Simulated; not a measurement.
# Se on V(100): change of the work function, part 4 of 6

Aim: the work function of V(100) at several coverages of Se (bridge site), and the dipole that each adsorbate carries.

unnamed code; plane-wave DFT, PBE, unnamed-code PAW (the session's first sound run).

So far, work function, upper face (eV): step 2 (the clean slab) 3.71; step 3 (46 atoms, coverage 0.111 ML, cell 3x3) 4.23; step 4 (21 atoms, coverage 0.25 ML, cell 2x2) 4.78.

### 5. The covered slab, k-mesh 5×5×1, coverage 0.5 ML

System of this step: V10Se (Se/V(100)). The cell holds 22 atoms: 20 V and 2 Se. Cell: a = 6.040 Å, b = 6.040 Å, c = 26.212 Å, α = 90.0°, β = 90.0°, γ = 90.0°. Vacuum lies along c.

Another coverage, to see how the dipoles act on each other as their distance changes.

input.yaml

```yaml
crystal:
  lattice:
    - [6.04, 0.0, 0.0]
    - [0.0, 6.04, 0.0]
    - [0.0, 0.0, 26.2121614649]
  atoms:
    - { symbol: V, position: [0.0, 0.0, 0.3433520739] }
    - { symbol: V, position: [0.25, 0.25, 0.4009589219] }
    - { symbol: V, position: [0.0, 0.0, 0.4568684476] }
    - { symbol: V, position: [0.25, 0.25, 0.5150758989] }
    - { symbol: V, position: [0.0, 0.0, 0.5636934022] }
    - { symbol: V, position: [0.0, 0.5, 0.3433520739] }
    - { symbol: V, position: [0.25, 0.75, 0.4009589219] }
    - { symbol: V, position: [0.0, 0.5, 0.4568684476] }
    - { symbol: V, position: [0.25, 0.75, 0.5150758989] }
    - { symbol: V, position: [0.0, 0.5, 0.5636934022] }
    - { symbol: V, position: [0.5, 0.0, 0.3433520739] }
    - { symbol: V, position: [0.75, 0.25, 0.4009589219] }
    - { symbol: V, position: [0.5, 0.0, 0.4568684476] }
    - { symbol: V, position: [0.75, 0.25, 0.5150758989] }
    - { symbol: V, position: [0.5, 0.0, 0.5636934022] }
    - { symbol: V, position: [0.5, 0.5, 0.3433520739] }
    - { symbol: V, position: [0.75, 0.75, 0.4009589219] }
    - { symbol: V, position: [0.5, 0.5, 0.4568684476] }
    - { symbol: V, position: [0.75, 0.75, 0.5150758989] }
    - { symbol: V, position: [0.5, 0.5, 0.5636934022] }
    - { symbol: Se, position: [0.25, 0.0, 0.6566479261] }
    - { symbol: Se, position: [0.75, 0.5, 0.6566479261] }
kpoints:
  mp_grid: { grid: [5, 5, 1] }
hamiltonian:
  xc: pbe
scf:
  occupations: { method: fermi_dirac, width: 0.1 }
  convergence: { dr2_threshold: 1.0e-08 }
efield:
  axis: 3
  dipole_correction: true
  ramp_position: 0.97
  ramp_width: 0.06
relax:
  f_tol: 0.02
  max_steps: 60
  constraints: [{ sites: [0, 1, 5, 6, 10, 11, 15, 16] }]
output:
  bader: true
  dos: { projected: true, e_range: [-8, 4] }
  write_potential: true
  write_density: true
  volumetric_format: npy
```

The run is started by

```sh
$ dft run input.yaml --threads 8 --pin off --max-ram 12288MiB --backend cpu --events-out ev --progress --plain --runs-dir out
```

Numbers of over 12 decimals in the logs are rounded to 6 here.

The log of the run:

```text
[...]
Crystal: 22 atoms, lattice volume = 956.262 Å³
Basis set: ecut = 420 eV, 18651 PW (Γ), exchange–correlation on 90×90×360 points (8 copies of the dense FFT grid, shifted against one another)
Bands: 176, of which v1, the nominal top of the filled ones, is band 146 counted from 1 (145 counted from 0)
Symmetry: 8 space group operations
[...]
2      V      0.1003     0.0007
     3      V      0.0266     0.0015
     4      V      0.3083     0.0008
     5      V     -0.0852     0.0000
     6      V      0.0212     0.0003
     7      V      0.1003     0.0007
[...]
18      V      0.0265     0.0015
    19      V      0.3082     0.0008
    20     Se     -0.7421     0.0007
    21     Se     -0.7420     0.0007
  estimated error of the sums over rays = 6.8e-4 e
[key lines of the parts left out:]
SCF converged after 9 iterations
Free energy (F): -69179.297259 eV
Fermi energy:    2.185096 eV
Dipole field:    D = -0.054428 V/Å  (p = -0.287633 e·Å, saw-weighted, corrected)
Work function:   Φ+ = 5.2663 eV   Φ− = 3.8396 eV
```

The job ended after 4 min (8 threads of Arm Neoverse V2, shared host; peak memory 6.4 GiB).

Step by step:

```
step  energy less that of the first step (eV)  largest force component (eV/Å)
   1                                   0.0000                          2.8195
   2                                  -1.5366                          2.1923
   3                                  -2.2826                          0.1869
   4                                  -2.2827                          0.1543
   5                                  -2.2983                          0.0483
   6                                  -2.2998                          0.0331
   7                                  -2.3006                          0.0055
```

The run keeps the 8 symmetry operations that it works with, so distortions that break them were not tested.

The atoms that moved most (Å):

```
atom      dx     dy      dz  length
Se21   0.000  0.000  -0.386   0.386
Se22   0.000  0.000  -0.386   0.386
 V20   0.099  0.000   0.117   0.153
  V5   0.099  0.000   0.117   0.153
 V10  -0.099  0.000   0.117   0.153
 V15  -0.099  0.000   0.117   0.153
  V9   0.000  0.014  -0.022   0.026
 V14   0.000  0.014  -0.022   0.026
```

Final coordinates:

```cif
data_structure
_symmetry_space_group_name_H-M 'P 1'
_symmetry_Int_Tables_number 1
_cell_length_a 6.0400
_cell_length_b 6.0400
_cell_length_c 26.2122
_cell_angle_alpha 90.000
_cell_angle_beta 90.000
_cell_angle_gamma 90.000
_cell_volume 956.26
loop_
_atom_site_label
_atom_site_type_symbol
_atom_site_fract_x
_atom_site_fract_y
_atom_site_fract_z
_atom_site_occupancy
V1 V 0.00000 0.00000 0.34335 1
V2 V 0.25000 0.25000 0.40096 1
V3 V 0.00016 0.00000 0.45710 1
V4 V 0.25000 0.24762 0.51423 1
V5 V 0.01638 0.00000 0.56816 1
V6 V 0.00000 0.50000 0.34335 1
V7 V 0.25000 0.75000 0.40096 1
V8 V 0.99984 0.50000 0.45710 1
V9 V 0.25000 0.75238 0.51423 1
V10 V 0.98362 0.50000 0.56816 1
V11 V 0.50000 0.00000 0.34335 1
V12 V 0.75000 0.25000 0.40096 1
V13 V 0.49984 0.00000 0.45710 1
V14 V 0.75000 0.25238 0.51423 1
V15 V 0.48362 0.00000 0.56816 1
V16 V 0.50000 0.50000 0.34335 1
V17 V 0.75000 0.75000 0.40096 1
V18 V 0.50016 0.50000 0.45710 1
V19 V 0.75000 0.74762 0.51423 1
V20 V 0.51638 0.50000 0.56816 1
Se21 Se 0.25000 0.00000 0.64194 1
Se22 Se 0.75000 0.50000 0.64194 1
```

The relaxation took 7 steps and lowered the energy by 2.3 eV; the largest force on the free atoms ends at 0.0055 eV/Å.

The covered face has 5.27 eV, +1.55 eV against the clean one; the bare back face has moved by +0.01 eV, a measure of how thin the slab is.

### 6. The covered slab, k-mesh 10×10×1, coverage 1 ML

System of this step: V5Se (Se/V(100)). The cell holds 6 atoms: 5 V and 1 Se. Cell: a = 3.020 Å, b = 3.020 Å, c = 26.212 Å, α = 90.0°, β = 90.0°, γ = 90.0°. Vacuum lies along c.

Another coverage, to see how the dipoles act on each other as their distance changes.

input.yaml, the sections that differ from step 5:

```yaml
crystal:
  lattice:
    - [3.02, 0.0, 0.0]
    - [0.0, 3.02, 0.0]
    - [0.0, 0.0, 26.2121614649]
  atoms:
    - { symbol: V, position: [0.0, 0.0, 0.3433520739] }
    - { symbol: V, position: [0.5, 0.5, 0.4009589219] }
    - { symbol: V, position: [0.0, 0.0, 0.4568684476] }
    - { symbol: V, position: [0.5, 0.5, 0.5150758989] }
    - { symbol: V, position: [0.0, 0.0, 0.5636934022] }
    - { symbol: Se, position: [0.5, 0.0, 0.6566479261] }
kpoints:
  mp_grid: { grid: [10, 10, 1] }
relax:
  f_tol: 0.02
  max_steps: 60
  constraints: [{ sites: [0, 1] }]
output:
  bader: true
  write_potential: true
  write_density: true
  volumetric_format: npy
# hamiltonian, scf, efield: as in step 5
```

The log of the run:

```text
[...]
Crystal: 6 atoms, lattice volume = 239.065 Å³
Basis set: ecut = 420 eV, 4607 PW (Γ), exchange–correlation on 48×48×360 points (8 copies of the dense FFT grid, shifted against one another)
Bands: 49, of which v1, the nominal top of the filled ones, is band 41 counted from 1 (40 counted from 0)
Symmetry: 4 space group operations
[...]
- { symbol: V, position: [0.0, 0.0, 0.570245] }
    - { symbol: Se, position: [0.5, 0.0, 0.644011] }
--- Bader charges: 6 sites ---
  site symbol  charge [e]  shift [e]
     0      V     -0.0823     0.0001
     1      V      0.0220     0.0004
     2      V      0.0840     0.0006
     3      V      0.0318     0.0007
     4      V      0.4039     0.0001
     5     Se     -0.4593     0.0005
  estimated error of the sums over rays = 6.0e-4 e
[key lines of the parts left out:]
SCF converged after 8 iterations
Free energy (F): -20029.863719 eV
Fermi energy:    2.872981 eV
Dipole field:    D = -0.050978 V/Å  (p = -0.067350 e·Å, saw-weighted, corrected)
Work function:   Φ+ = 5.1738 eV   Φ− = 3.8376 eV
```

Elapsed: 34 s, on 8 threads; peak memory 0.93 GiB; 4.4 min of CPU time.

The steps of the relaxation:

```
step  energy less that of the first step (eV)  largest force component (eV/Å)
   1                                   0.0000                          1.9961
   2                                  -0.4012                          1.2441
   3                                  -0.4530                          1.2273
   4                                  -0.5088                          0.2842
   5                                  -0.5186                          0.0580
   6                                  -0.5190                          0.0018
```

Forces are held to the 4 operations that the run works with; a distortion that breaks them can't arise in this run.

The atoms that moved most (Å):

```
atom     dx     dy      dz  length
 Se6  0.000  0.000  -0.331   0.331
  V5  0.000  0.000   0.172   0.172
  V4  0.000  0.000  -0.023   0.023
```

Final coordinates:

```xyz
6
Lattice="3.0200 0.0000 0.0000 0.0000 3.0200 0.0000 0.0000 0.0000 26.2122" Properties=species:S:1:pos:R:3
V     0.0000    0.0000    9.0000
V     1.5100    1.5100   10.5100
V     0.0000    0.0000   11.9739
V     1.5100    1.5100   13.4781
V     0.0000    0.0000   14.9474
Se    1.5100    0.0000   16.8809
```

The relaxation took 6 steps and lowered the energy by 0.52 eV; the largest force on the free atoms ends at 0.0018 eV/Å.

The covered face has 5.17 eV, +1.46 eV against the clean one; the bare back face has moved by +0.00 eV, a measure of how thin the slab is.

### 7. Work function against coverage

This step: plane-wave DFT, PBE, unnamed-code PAW; work function against coverage (unnamed code).

The runs are now put side by side.

Numbers from this step:

```yaml
work_function_of_the_clean_face: 3.712 eV
largest_change_of_the_work_function: 1.554 eV
```

Work function of the covered face against coverage:

```
coverage (adsorbates/nm²)  work function of the covered face (eV)
                     0.00                                    3.71
                     1.22                                    4.23
                     2.74                                    4.78
                     5.48                                    5.27
                    10.96                                    5.17
```

The dipole per adsorbate comes from the change of the cell's dipole. Coverage, by row:

```
coverage (1/nm²)  coverage (ML)  work function (eV)  change (eV)  dipole per adsorbate, positive end outwards (debye)  mean height of the added atoms over the highest substrate atom (Å)
           1.218         0.1111               4.233       0.5207                                               -1.119                                                                1.99
           2.741           0.25                4.78        1.068                                               -1.029                                                               1.922
           5.482            0.5               5.266        1.554                                               -0.749                                                               1.934
           10.96              1               5.174        1.462                                               -0.353                                                               1.934
```

### 8. The 0.25 ML cell at another level of theory, cutoff 1410 eV, functional PBE

This step: plane-wave DFT, PBE, JTH PAW (unnamed code).

System of this step: V20Se (Se/V(100)). The cell holds 21 atoms: 20 V and 1 Se. Its edges and angles: a = 6.040 Å, b = 6.040 Å, c = 26.212 Å, α = 90.0°, β = 90.0°, γ = 90.0°. Vacuum lies along c.

The geometry is kept and the functional is PBE; other changes against the main runs: JTH PAW files and cutoff 420 → 1410.

input.yaml

```yaml
crystal:
  lattice:
    - [6.04, 0.0, 0.0]
    - [0.0, 6.04, 0.0]
    - [0.0, 0.0, 26.2121614649]
  atoms:
    - { symbol: V, position: [0.0, 0.0, 0.3433520739] }
    - { symbol: V, position: [0.25, 0.25, 0.4009589219] }
    - { symbol: V, position: [-0.001162562, 0.0, 0.4570784571] }
    - { symbol: V, position: [0.25, 0.2478169572, 0.5140908462] }
    - { symbol: V, position: [0.010337722, 0.0, 0.5704947364] }
    - { symbol: V, position: [0.0, 0.5, 0.3433520739] }
    - { symbol: V, position: [0.25, 0.75, 0.4009589219] }
    - { symbol: V, position: [-0.0008888442, 0.5, 0.456764116] }
    - { symbol: V, position: [0.25, 0.7521830428, 0.5140908462] }
    - { symbol: V, position: [0.0027513564, 0.5, 0.5621625721] }
    - { symbol: V, position: [0.5, 0.0, 0.3433520739] }
    - { symbol: V, position: [0.75, 0.25, 0.4009589219] }
    - { symbol: V, position: [0.501162562, 0.0, 0.4570784571] }
    - { symbol: V, position: [0.75, 0.252554288, 0.5155142929] }
    - { symbol: V, position: [0.489662278, 0.0, 0.5704947364] }
    - { symbol: V, position: [0.5, 0.5, 0.3433520739] }
    - { symbol: V, position: [0.75, 0.75, 0.4009589219] }
    - { symbol: V, position: [0.5008888442, 0.5, 0.456764116] }
    - { symbol: V, position: [0.75, 0.747445712, 0.5155142929] }
    - { symbol: V, position: [0.4972486436, 0.5, 0.5621625721] }
    - { symbol: Se, position: [0.25, 0.0, 0.6438086773] }
kpoints:
  mp_grid: { grid: [5, 5, 1] }
hamiltonian:
  xc: pbe
  pseudopotentials: { kind: paw, source: jth }
scf:
  occupations: { method: fermi_dirac, width: 0.1 }
  convergence: { dr2_threshold: 1.0e-08 }
efield:
  axis: 3
  dipole_correction: true
  ramp_position: 0.97
  ramp_width: 0.06
output:
  write_potential: true
  write_density: true
  volumetric_format: npy
```

The log of the run:

```text
Warning: <dir> the checks of this V dataset prove no rule for summing its radial tables, as where they were carried onto another mesh than they were made on, and Gregory's rule is taken, under which a leading mesh point left out moves its sums only by what lay on the interval it spanned. That does not make them correct, and they differ from Quantum ESPRESSO's on this file; a re-export a fraction of a mesh step off can move them. hamiltonian.pseudopotentials.radial_quadrature: simpson_from_first_knot sums it by `pw.x`'s rule; on a PAW file no value gives `pw.x`'s numbers. What more to know: hamiltonian.pseudopotentials.radial_quadrature, in the input reference
Warning: <dir> the checks of this Se dataset prove no rule for summing its radial tables, as where they were carried onto another mesh than they were made on, and Gregory's rule is taken, under which a leading mesh point left out moves its sums only by what lay on the interval it spanned. That does not make them correct, and they differ from Quantum ESPRESSO's on this file; a re-export a fraction of a mesh step off can move them. hamiltonian.pseudopotentials.radial_quadrature: simpson_from_first_knot sums it by `pw.x`'s rule; on a PAW file no value gives `pw.x`'s numbers. What more to know: hamiltonian.pseudopotentials.radial_quadrature, in the input reference
[...]
Crystal: 21 atoms, lattice volume = 956.262 Å³
Basis set: ecut = 1410 eV, 115141 PW (Γ)
Bands: 160, of which v1, the nominal top of the filled ones, is band 133 counted from 1 (132 counted from 0)
Symmetry: 4 space group operations
[...]
k-points: 9 of 25
[...]
SCF iter   1: F=—  HF=-60837.848043 eV  |F-HF|=—  |Δ(HF+E_count)|=         —  Δρ=8.73e-2  dr2=4.95e2  ethr=3.10e-3  p=-0.000 e·Å  D=-3.52e-10 V/Å  ΔV_dip=0.00 eV  dr2_dipole=2.74e0  V_vac-E_F(+/−)=8.94/8.94 eV  ⟨swp⟩=6.4  Hψ=7117  notcnv=0
[...]
SCF iter  18: F=-60807.489016 eV  HF=-60807.489016 eV  |F-HF|=0.00e0  |Δ(HF+E_count)|=  9.17e-10  Δρ=1.03e-7  dr2=2.70e-10  ethr=1.00e-12  p=-0.189 e·Å  D=-3.58e-2 V/Å  ΔV_dip=0.94 eV  dr2_dipole=6.01e-11  V_vac-E_F(+/−)=4.77/3.83 eV  ⟨swp⟩=1.0  Hψ=3172  notcnv=0
SCF 1 converged in 18 iterations: F = -60807.489016 eV  dr2 = 2.70e-10
[...]
SCF converged after 18 iterations
an eigenvalue changed by more than its tolerance at an iteration that met the thresholds in force, so the SCF went on 2 times: the last check was not made
the last check of whether an eigenvalue changes by more than its tolerance under the output density was not made (no_room)
Free energy (F): -60807.489016 eV
[...]
Internal energy: -60806.521261 eV  (E = F + TS)
E sigma→0 (E₀):  -60807.005138 eV
Entropy (-TS):   -0.967755 eV (-46.084 meV/atom)
Fermi energy:    2.116669 eV
Dipole field:    D = -0.035772 V/Å  (p = -0.189039 e·Å, saw-weighted, corrected)
Work function:   Φ+ = 4.7725 eV   Φ− = 3.8348 eV
[...]
--- Band table (eV; the first three rows and the last of 9) ---
  k-point 0: bands = [... 129 lower, 2.0632, 2.1233, 2.2006, 2.3734, 2.3756, 2.4119, 2.4546, 2.5131, ... 23 higher]
  k-point 1: bands = [... 129 lower, 2.0147, 2.0790, 2.1519, 2.2132, 2.2965, 2.3783, 2.4631, 2.4891, ... 23 higher]
  k-point 2: bands = [... 129 lower, 1.9520, 1.9737, 1.9793, 2.0842, 2.1902, 2.2086, 2.2765, 2.3253, ... 23 higher]
  k-point 8: bands = [... 129 lower, 1.6209, 1.6253, 1.6513, 1.6732, 1.6965, 1.8666, 2.0868, 2.3588, ... 23 higher]
```

Wall time 6.8 min (8 threads); peak memory 9.7 GiB; 51 min of CPU time.

Reading the cycles: dr2 is the Hartree energy of the density residual (eV), the measure of convergence; HF is the Harris–Foulkes estimate of the energy, which meets the free energy F at convergence.

This step gave:

```yaml
energy_at_zero_smearing: -60807.0051 eV
work_function_upper_face: 4.772 eV
work_function_lower_face: 3.835 eV
dipole_along_the_normal: -0.1890 e·Å
step_between_the_vacuum_levels: 0.9377 eV
```

The work function comes to 4.77 eV, -0.01 eV from the first level.

### 9. The 0.25 ML cell at another level of theory, cutoff 420 eV, functional LDA

This step: plane-wave DFT, LDA, unnamed-code PAW (unnamed code).

The geometry is kept and the functional is LDA.

input.yaml: that of step 8 with these lines changed.

```diff
@@ -30,4 +30,3 @@
 hamiltonian:
-  xc: pbe
-  pseudopotentials: { kind: paw, source: jth }
+  xc: lda
 scf:
```

The log of the run:

```text
[...]
Crystal: 21 atoms, lattice volume = 956.262 Å³
Basis set: ecut = 420 eV, 18651 PW (Γ)
Bands: 166, of which v1, the nominal top of the filled ones, is band 138 counted from 1 (137 counted from 0)
Symmetry: 4 space group operations
[...]
k-points: 9 of 25
[...]
SCF iter   1: F=—  HF=-62580.540294 eV  |F-HF|=—  |Δ(HF+E_count)|=         —  Δρ=1.53e-2  dr2=1.72e1  ethr=1.77e-3  p=-0.145 e·Å  D=-2.73e-2 V/Å  ΔV_dip=0.72 eV  dr2_dipole=5.17e0  V_vac-E_F(+/−)=4.97/4.26 eV  ⟨swp⟩=10.9  Hψ=6814  notcnv=0
[...]
SCF iter  11: F=-62580.288184 eV  HF=-62580.288184 eV  |F-HF|=2.84e-9  |Δ(HF+E_count)|=   9.82e-9  Δρ=5.08e-7  dr2=6.24e-9  ethr=3.62e-12  p=-0.193 e·Å  D=-3.66e-2 V/Å  ΔV_dip=0.96 eV  dr2_dipole=5.17e-10  V_vac-E_F(+/−)=5.04/4.08 eV  ⟨swp⟩=9.2  Hψ=3825  notcnv=0
SCF 1 converged in 11 iterations: F = -62580.288184 eV  dr2 = 6.24e-9
[...]
SCF converged after 11 iterations
Free energy (F): -62580.288184 eV
[...]
Internal energy: -62579.302747 eV  (E = F + TS)
E sigma→0 (E₀):  -62579.795465 eV
Entropy (-TS):   -0.985437 eV (-46.926 meV/atom)
Fermi energy:    1.783728 eV
Dipole field:    D = -0.036592 V/Å  (p = -0.193377 e·Å, saw-weighted, corrected)
Work function:   Φ+ = 5.0366 eV   Φ− = 4.0774 eV
[...]
--- Band table (eV; the first three rows and the last of 9) ---
  k-point 0: bands = [... 134 lower, 1.7452, 1.7943, 1.8795, 2.0286, 2.0302, 2.0643, 2.1133, 2.1674, ... 24 higher]
  k-point 1: bands = [... 134 lower, 1.6774, 1.7500, 1.8080, 1.8672, 1.9538, 2.0601, 2.1310, 2.1588, ... 24 higher]
  k-point 2: bands = [... 134 lower, 1.6263, 1.6332, 1.6516, 1.7599, 1.8487, 1.8670, 1.9385, 1.9838, ... 24 higher]
  k-point 8: bands = [... 134 lower, 1.2808, 1.2892, 1.3129, 1.3486, 1.3616, 1.5414, 1.7486, 2.0147, ... 24 higher]
```

The job ended after 42 s (8 threads; peak memory 5.6 GiB; 5.4 min of CPU time).

This step gave:

```yaml
energy_at_zero_smearing: -62579.7955 eV
work_function_upper_face: 5.037 eV
work_function_lower_face: 4.077 eV
dipole_along_the_normal: -0.1934 e·Å
step_between_the_vacuum_levels: 0.9592 eV
```

The work function comes to 5.04 eV, +0.26 eV from the first level.

### 10. The 0.25 ML cell at another level of theory, cutoff 420 eV, functional RPBE

This step: plane-wave DFT, RPBE, unnamed-code PAW (unnamed code).

The geometry is kept and the functional is RPBE.

input.yaml: that of step 9 with these lines changed.

```diff
@@ -30,3 +30,3 @@
 hamiltonian:
-  xc: lda
+  xc: rpbe
 scf:
```

The log of the run:

```text
[...]
Crystal: 21 atoms, lattice volume = 956.262 Å³
Basis set: ecut = 420 eV, 18651 PW (Γ)
Bands: 166, of which v1, the nominal top of the filled ones, is band 138 counted from 1 (137 counted from 0)
Symmetry: 4 space group operations
[...]
k-points: 9 of 25
[...]
k-point 0: bands = [... 134 lower, 2.1285, 2.2031, 2.2724, 2.4473, 2.4497, 2.4877, 2.5279, 2.5886, ... 24 higher]
  k-point 1: bands = [... 134 lower, 2.0871, 2.1533, 2.2259, 2.2894, 2.3718, 2.4459, 2.5329, 2.5573, ... 24 higher]
  k-point 2: bands = [... 134 lower, 2.0154, 2.0466, 2.0499, 2.1510, 2.2638, 2.2832, 2.3492, 2.4000, ... 24 higher]
  k-point 8: bands = [... 134 lower, 1.6897, 1.6956, 1.7225, 1.7404, 1.7661, 1.9341, 2.1600, 2.4337, ... 24 higher]
[key lines of the parts left out:]
SCF converged after 12 iterations
Free energy (F): -63803.834409 eV
Fermi energy:    2.187728 eV
Dipole field:    D = -0.037288 V/Å  (p = -0.197056 e·Å, saw-weighted, corrected)
Work function:   Φ+ = 4.6704 eV   Φ− = 3.6930 eV
```

Wall time 44 s (8 threads); peak memory 5.7 GiB.

The work function comes to 4.67 eV, -0.11 eV from the first level.

(Continued in part 5 of 6.)

[Logs are printed without paths, hosts, clocks, repeated set-up lines and the standing remarks that a program may print on its own settings, such as how far it seeks lower states.]

[Hosts, paths, dates, database ids (printed as entryN), source tags and the programs' standing remarks are cut or masked in the printed files.]

[Maps of the electrostatic potential energy from the unnamed code leave out the sawtooth potential of an applied field or a dipole correction, so their vacuum need not be flat; planar profiles and work functions include it.]
